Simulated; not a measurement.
# λ, α²F and ρ(T) of Ni(100) film of 2 layers, part 2 of 5

The plan: relax Ni(100) film of 2 layers, check its phonons, and, if the lattice is stable, compute its Eliashberg function and ρ(T).

DFT PBEsol, scalar-relativistic, plane waves, PAW.

So far: Set-up; Rough relaxation; Relaxing cell and atoms.

## 4. Relaxing tightly for phonons

Phonons are second derivatives about the minimum, so the remaining forces must be small: the thresholds are tightened.

Contents of input.yaml:

```yaml
crystal:
  lattice:
    - [2.3512468252, 0.0, 0.0]
    - [0.0, 2.3512468252, 0.0]
    - [0.0, 0.0, 27.3200001408]
  atoms:
    - { symbol: Ni, position: [0.0, 0.0, 0.2022433669], spin: 0.79 }
    - { symbol: Ni, position: [0.5, 0.5, 0.2648137317], spin: 0.79 }
  periodic: [true, true, false]
kpoints:
  mp_grid: { grid: [12, 12, 1] }
hamiltonian:
  xc: pbesol
scf:
  occupations: { method: gaussian, width: 0.15 }
output:
  forces: true
  stress: true
  eigenvalues: true
  populations: true
  write_density: true
  write_potential: true
  elf: true
  volumetric_format: npy
magnetization:
  spin_polarized: true
relax:
  adjacent_minimum: "off"
  f_tol: 0.001
  max_steps: 60
  cell: { stress_2d_tol: 0.002 }
```

Started as:

```bash
$ dft run input.yaml --threads 4 --pin off --max-ram 16384MiB --backend cpu --events-out ev --progress --plain --runs-dir out
```

Numbers of over 12 decimals in the logs are rounded to 6 here.

The log of the run:

```text
[the first part of the log is left out]
  E_ewald      = 55597.957817
  E_core_change = 0.394578  (= ΣΔE_core)
  E_smearing   = -0.037756  (= −TS)
  E_closure    = 0.000000  (closes the sum)
  Σ components = -11608.076099   (vs F -11608.076099, Δ=0.00e0)
--- Forces (eV/Å), atoms counted from 1 ---
  atom   1  Ni     0.00000000     0.00000000     0.00006170
  atom   2  Ni     0.00000000     0.00000000    -0.00006170
  max |Σ_I F_I| component: 2.08e-28 eV/Å
--- 2D stress c σ (N/m, compression-positive) ---
       -0.000301       0.000000       0.000000
        0.000000      -0.000301       0.000000
        0.000000       0.000000       0.000000
  P = ½ c Tr σ = -0.0003 N/m
--- Band table (eV; the first three rows and the last of 56) ---
[...]
--- Relaxed structure (4 steps of the walk, 4 accepted, 1 SCFs on fresh bases) ---
[...]
cell:  # Å, volume = 150.8804 Å³
    - [2.350044, 0, 0.0]
    - [0, 2.350044, 0.0]
    - [0.0, 0.0, 27.3200001408]
  atoms:
    - { symbol: Ni, position: [0.0, 0.0, 0.202178] }
    - { symbol: Ni, position: [0.500000, 0.500000, 0.264879] }
--- Löwdin populations: 2 sites ---
  site symbol       q [e]    m [muB]
     0     Ni     17.7927     0.7011
     1     Ni     17.7927     0.7011
  spilling = 0.011515 (of n_electrons = 36.000000)
```

Run time: 22 s. Hardware: 4 threads of Arm Neoverse V1, shared host; peak memory 0.55 GiB; 81 s of CPU time.

Little changed from the start: no atom moved by 0.005 Å and no cell edge by 0.1 %.

Numbers from this step:

| Quantity | Value |
| --- | --- |
| magnetization | 1.340 μB |
| absolute magnetization | 1.512 μB |
| site moments | 0.7082, 0.7082 μB |

Spin density in the ca plane at fractional y = 0.000, with atoms of Ni within 0.2 Å of it.

Values in e/Å³, 5 rows by 16 columns, each cell a mean:
```
0.0 0.0 0.0 0.0 0.0 0.7 0.0 0.0 0.0 0.0 0.0 0.0 0.0 0.0 0.0 0.0
0.0 0.0 0.0 0.0 0.0 0.0 0.0 0.0 0.0 0.0 0.0 0.0 0.0 0.0 0.0 0.0
0.0 0.0 0.0 0.0 0.0 0.0 0.0 0.0 0.0 0.0 0.0 0.0 0.0 0.0 0.0 0.0
0.0 0.0 0.0 0.0 0.0 0.2 0.0 0.0 0.0 0.0 0.0 0.0 0.0 0.0 0.0 0.0
0.0 0.0 0.0 0.0 0.0 1.2 0.1 0.0 0.0 0.0 0.0 0.0 0.0 0.0 0.0 0.0
```
Columns run along c (16.0 Å, from fractional 0.00 to 0.59 of the cell), rows up along a (2.4 Å). Atoms in or near the plane, at fractional coordinates: Ni at (0.20, 0.00).

ELF in the ca plane at fractional y = 0.000, with atoms of Ni within 0.2 Å of it. It is the smooth field of the valence electrons, not physical close to the nuclei.

Values, 5 rows by 16 columns, each cell a mean:
```
0.00 0.00 0.01 0.06 0.15 0.41 0.25 0.28 0.24 0.07 0.01 0.00 0.00 0.00 0.00 0.00
0.00 0.00 0.01 0.07 0.18 0.22 0.25 0.26 0.25 0.07 0.01 0.00 0.00 0.00 0.00 0.00
0.00 0.00 0.01 0.07 0.23 0.23 0.28 0.25 0.25 0.08 0.01 0.00 0.00 0.00 0.00 0.00
0.00 0.00 0.01 0.07 0.15 0.27 0.24 0.27 0.24 0.07 0.01 0.00 0.00 0.00 0.00 0.00
0.00 0.00 0.01 0.06 0.15 0.51 0.26 0.29 0.24 0.07 0.01 0.00 0.00 0.00 0.00 0.00
```
Columns run along c (16.0 Å, from fractional 0.00 to 0.59 of the cell), rows up along a (2.4 Å). Atoms in or near the plane, at fractional coordinates: Ni at (0.20, 0.00).

Valence density in the ca plane at fractional y = 0.000, with atoms of Ni within 0.2 Å of it. It is the smooth field of the valence electrons, not physical close to the nuclei.

Values in e/Å³, 5 rows by 16 columns, each cell a mean:
```
 0  0  0  0  0 15  2  0  0  0  0  0  0  0  0  0
 0  0  0  0  0  1  0  0  0  0  0  0  0  0  0  0
 0  0  0  0  0  0  0  0  0  0  0  0  0  0  0  0
 0  0  0  0  0  4  1  0  0  0  0  0  0  0  0  0
 0  0  0  0  0 26  2  0  0  0  0  0  0  0  0  0
```
Columns run along c (16.0 Å, from fractional 0.00 to 0.59 of the cell), rows up along a (2.4 Å). Atoms in or near the plane, at fractional coordinates: Ni at (0.20, 0.00).

## 5. Phonons: q 2×2×1, k 6×6×1

Before any scattering is computed, the phonons show whether the structure is a minimum.

Contents of input.yaml:

```yaml
crystal:
  lattice:
    - [2.3500444385, 0.0, 0.0]
    - [0.0, 2.3500444385, 0.0]
    - [0.0, 0.0, 27.3200001408]
  atoms:
    - { symbol: Ni, position: [0.0, 0.0, 0.2021776894], spin: 0.78 }
    - { symbol: Ni, position: [0.5, 0.5, 0.2648794092], spin: 0.78 }
  periodic: [true, true, false]
kpoints:
  mp_grid: { grid: [6, 6, 1] }
hamiltonian:
  xc: pbesol
scf:
  occupations: { method: gaussian, width: 0.15 }
output:
  eigenvalues: true
  populations: true
magnetization:
  spin_polarized: true
phonons:
  method: dfpt
  qmesh: [2, 2, 1]
  temperatures: { t_max: 1000, t_step: 50 }
  qpath:
    path: [[0.0, 0.0, 0.0], [0.0, 0.5, 0.0], [0.5, 0.5, 0.0], [0.0, 0.0, 0.0]]
    npoints: 10
```

The log of the run:

```text
Warning: crystal.symmetry: narrowed to the stabiliser of the run's FFT grids — unitary ops 16 → 8. A phonons.method: dfpt run fills in the rows of the dynamical matrix that it does not solve by its symmetry operations, which is exact only for operations that map its FFT grids onto themselves: filled in by any other, the frequencies could depend on the order in which like atoms are typed, or, by more than the grids' own error, on where the crystal sits among the grids' points. Excluded: 8 operations. The run can therefore solve more perturbations, solve them on more k-points, or both, and cost more. [rest of the remark cut]
[...]
Crystal: 2 atoms, lattice volume = 150.880 Å³
Basis set: ecut = 420 eV, 2927 PW (Γ), exchange–correlation on 32×32×384 points (8 copies of the dense FFT grid, shifted against one another)
Bands: 23, of which v1, the nominal top of the filled ones, is band 18 counted from 1 (17 counted from 0)
Symmetry: 16 space group operations
[...]
k-points: 10 of 36
[...]
Starting moments: Σ|m| = 1.56 μB on 2 of 2 sites
[...]
SCF 1 converged in 10 iterations: F = -11608.106018 eV  dr2 = 2.89e-9
[...]
a single point of the input's cell can leave the moments in the input for a lower state (scf.lower_state_search): this run first made a single point of its cell. This run's own SCFs start from the density of the state that the single point found, with the moments in the input. The single point stayed on the moments in the input.
k-points: 10 of 36 (irreducible under 8 space group operations)
[...]
Stability of the state it starts from, as read at its close in the collinear treatment: not read negative (Ritz values of 1 − χ₀K, real part plus size of imaginary part, from 0.83 to 1.1, by its mixing steps under the symmetry group of the SCF that read it); its run was given moments
[...]
SCF iter   9: F=-11608.106018 eV  HF=-11608.106018 eV  |F-HF|=3.82e-11  |Δ(HF+E_count)|=  6.55e-11  Δρ=5.62e-8 (↑4.59e-8 ↓5.62e-8)  dr2=4.88e-12  dr2_m=1.33e-13  M=1.354 μB ∫|m|=1.564 μB  ethr=1.00e-12  ⟨swp⟩=13.2  Hψ=3752  notcnv=0
SCF 2 converged in 9 iterations: F = -11608.106018 eV  dr2 = 4.88e-12
NSCF: frozen V_eff on 10 k-points
WARN: eigensolver did not converge (σ=↑ k=5): 1 band(s) unlocked after 2 eigensolves, warm-restarted (20 sweeps on the last) at ethr=1.83e-12 eV (storage-precision floor; scheduled 1.00e-12 eV) (lowest unlocked band 22, counted from 0; max residual 9.78e-6 eV among the unlocked bands, 9.78e-6 eV over every band; other slots of this pass that fall short are told together in one closing line; warning suppressed until the next SCF loop or pass starts)
WARN: eigensolver did not converge in 5 slots of this pass, the one above among them; of largest residual over every band (σ=↓ k=2): 1 band(s) unlocked (lowest unlocked band 22, counted from 0; max residual 2.24e-4 eV among the unlocked bands, 2.24e-4 eV over every band); of lowest unlocked band (σ=↑ k=5): band 22
[...]
DFPT response loops at q = (0, 0, 0) (fractional): preconditioner auto → none (partly filled bands, converged f_vac=0.797); β = 0.30; Anderson in place of MSR1
[...]
SCF converged after 9 iterations
Magnetization: 1.3541 μB (18.6770 up, 17.3230 down)
Absolute magnetization: 1.5659 μB (∫|ρ↑−ρ↓|, with the PAW one-centre terms)
[...]
Per-site moments (μB) at R_I (Å): [(0.725881, 0.969393), (0.725881, 0.969393)]
Free energy (F): -11608.106018 eV
[...]
Internal energy: -11608.084131 eV  (E = F + TS)
E sigma→0 (E₀):  -11608.095074 eV
Entropy (-TS):   -0.021887 eV (-10.943 meV/atom)
Fermi energy:    -5.296495 eV
[...]
--- Band table (eV; the first three rows and the last of 20) ---
  k-point 0 ↑: bands = [... 14 lower, -6.9147, -6.6551, -6.1114, -5.8238, -5.8238, -5.7206, -4.1054, -0.2554, ... 1 higher]
  k-point 1 ↑: bands = [... 14 lower, -6.9270, -6.5550, -6.4498, -5.9264, -5.7763, -5.7419, -2.6823, 0.4713, ... 1 higher]
  k-point 2 ↑: bands = [... 14 lower, -7.0715, -6.9467, -6.1170, -6.1154, -5.7885, -4.1805, -0.1215, 1.9737, ... 1 higher]
  k-point 9 ↓: bands = [... 14 lower, -5.3515, -5.3515, -4.3962, -4.3962, 0.2673, 0.2673, 5.4816, 5.4816, ... 1 higher]
--- Phonons (Γ-DFPT): 4 representative perturbations + reference (Σ response iterations 38) ---
  ASR residual: 4.033e-5 → 0.000e0 eV/Å²; symmetrization residual: 9.407e-9 eV/Å²
  The last average, over the group as it would stand without the narrowing to the FFT grids, took up to 4.441e-16 eV/Å² of the zone centre's force constants
  ASR residual per site (eV/Å²): 4.03e-5 4.03e-5
  Γ frequencies (cm⁻¹): 0.00 0.00 0.00 190.18 190.18 256.58
--- Phonons (arbitrary-q DFPT): 3 irreducible q on the 2×2×1 mesh ---
  q = [0.0000, 0.0000, 0.0000] (star 1, of the zone-centre solve; hermiticity 2.65e-9, symmetrization 2.90e-13, taken by the last average 1.25e-16): -0.00 -0.00 0.00 190.18 190.18 256.58
  q = [0.0000, -0.5000, 0.0000] (star 2, 6 solved perturbations in 96 linear systems a pass and spin channel, the states on 16 of 36 k-point pairs; hermiticity 1.06e-7, symmetrization 1.60e-13, taken by the last average 5.44e-10): 101.52 101.52 162.61 162.61 304.24 304.24
[...]
sum rule: each row above includes the acoustic sum rule's correction from the zone centre's row sums; it moved no ω² by more than (0.43 cm⁻¹)²
  mesh force constants: q→R imaginary residual 1.58e-17; ASR residual 4.033e-5 → 0.000e0 eV/Å²; symmetrization residual 5.329e-15 eV/Å²
  interpolated dispersion: 31 rows × 6 modes
  density of states and harmonic sums: on the 26×26×1 q-mesh, interpolated from the force constants of a 2×2×1 supercell (no non-analytic term)
  largest difference from the sums on the solved wave vectors: F 1.38e-1 eV, S 2.02e-4 and C_V 6.42e-5 eV/K
  zero-point energy: 0.073437 eV/cell   skipped modes (ω ≤ 0): 3   left out of the sums: 7.40e-4 of the cell's modes: C_V's classical limit lies that fraction below 3 k_B per atom; for a crystal, a wire or a layer, F and S can be off by more, and a phonons.interpolated_qmesh denser along its periods is the remedy for the sampling
--- Löwdin populations: 2 sites ---
  site symbol       q [e]    m [muB]
     0     Ni     17.7952     0.7104
     1     Ni     17.7952     0.7104
  spilling = 0.011377 (of n_electrons = 36.000000)
```

Wall time 73 s (4 threads); peak memory 1.4 GiB; 4.4 min of CPU time.

Numbers from this step:

| Item | Value |
| --- | --- |
| magnetization | 1.354 μB |
| absolute magnetization | 1.566 μB |
| site moments | 0.7259, 0.7259 μB |
| zero point energy | 0.07344 eV/cell |
| share of imaginary modes in the plain interpolation between solved wavevectors | 0 |
| highest frequency, solved or plainly interpolated | 304.9 cm⁻¹ |

Solved on the 2×2×1 mesh alone; all other wavevectors are interpolated. Phonon branches along the path, in cm⁻¹:

```csv
point,branch 1,branch 2,branch 3,branch 4,branch 5,branch 6
Γ,0,0,0,190,190,257
halfway,38,81,164,166,261,261
X,102,102,163,163,304,304
halfway,186,186,211,211,297,297
M,216,216,264,264,299,299
halfway,118,176,183,244,248,260
Γ,0,0,0,190,190,257
```

The phonon branches as a text plot (rows in cm⁻¹):

```
    298 |            ************************
    285 |           ***                      ***
    273 |         **                            ****
    260 |*********                    ***************************
    247 |      *                    **       ***    ***
    235 |                         **            **     **
    222 |    **                          **              **
    209 |  **                    *  *****  *********     *****
    197 | *                       **         ***  **       *****
    184 |******   *****        ***                  ***         *
    171 |      ***     **   *****               **  ***
    159 |       ****     ***  *
    146 |      *    *  **                         **   **
    133 |            **     **
    120 |           *  **                           ***  **
    108 |    **          ***
     95 |         **                                   **
     82 |  **   **     **                                  ***
     70 |            **
     57 |      *    *                                    **
     44 | *  **   **                                          **
     32 |      ***                                         ***
     19 |  ****                                               **
      6 |****                                                   *
         Γ               X               M                      Γ
```

Lowest modes at the softest wavevector of the mesh. Modes at q = (0.500, 0.000, 0.000):

```csv
mode,frequency (cm⁻¹)
1,101.5
2,101.5
3,162.6
4,162.6
5,304.2
6,304.2
```

Displacements in mode 1 (101.5 cm⁻¹), the largest set to 1, in the home cell (x, y, z of the real part, then of the imaginary part):
```
Ni1  0.00  0.00  0.00  0.00 -0.14  0.00
Ni2  0.00  1.00  0.00  0.00  0.00  0.00
```

Displacements in mode 3 (162.6 cm⁻¹), the largest set to 1, in the home cell:
```
Ni1 0.44 0.00 0.00
Ni2 0.00 0.00 1.00
```

Among the solved wavevectors the lowest mode, translations apart, is 102 cm⁻¹, so these are real on this k mesh.

[end of part 2 of 5]

[Logs are printed without paths, hosts, clocks, repeated set-up lines and the standing remarks that a program may print on its own settings, such as how far it seeks lower states.]

[Hosts, paths, dates, database ids (printed as entryN), source tags and the programs' standing remarks are cut or masked in the printed files.]
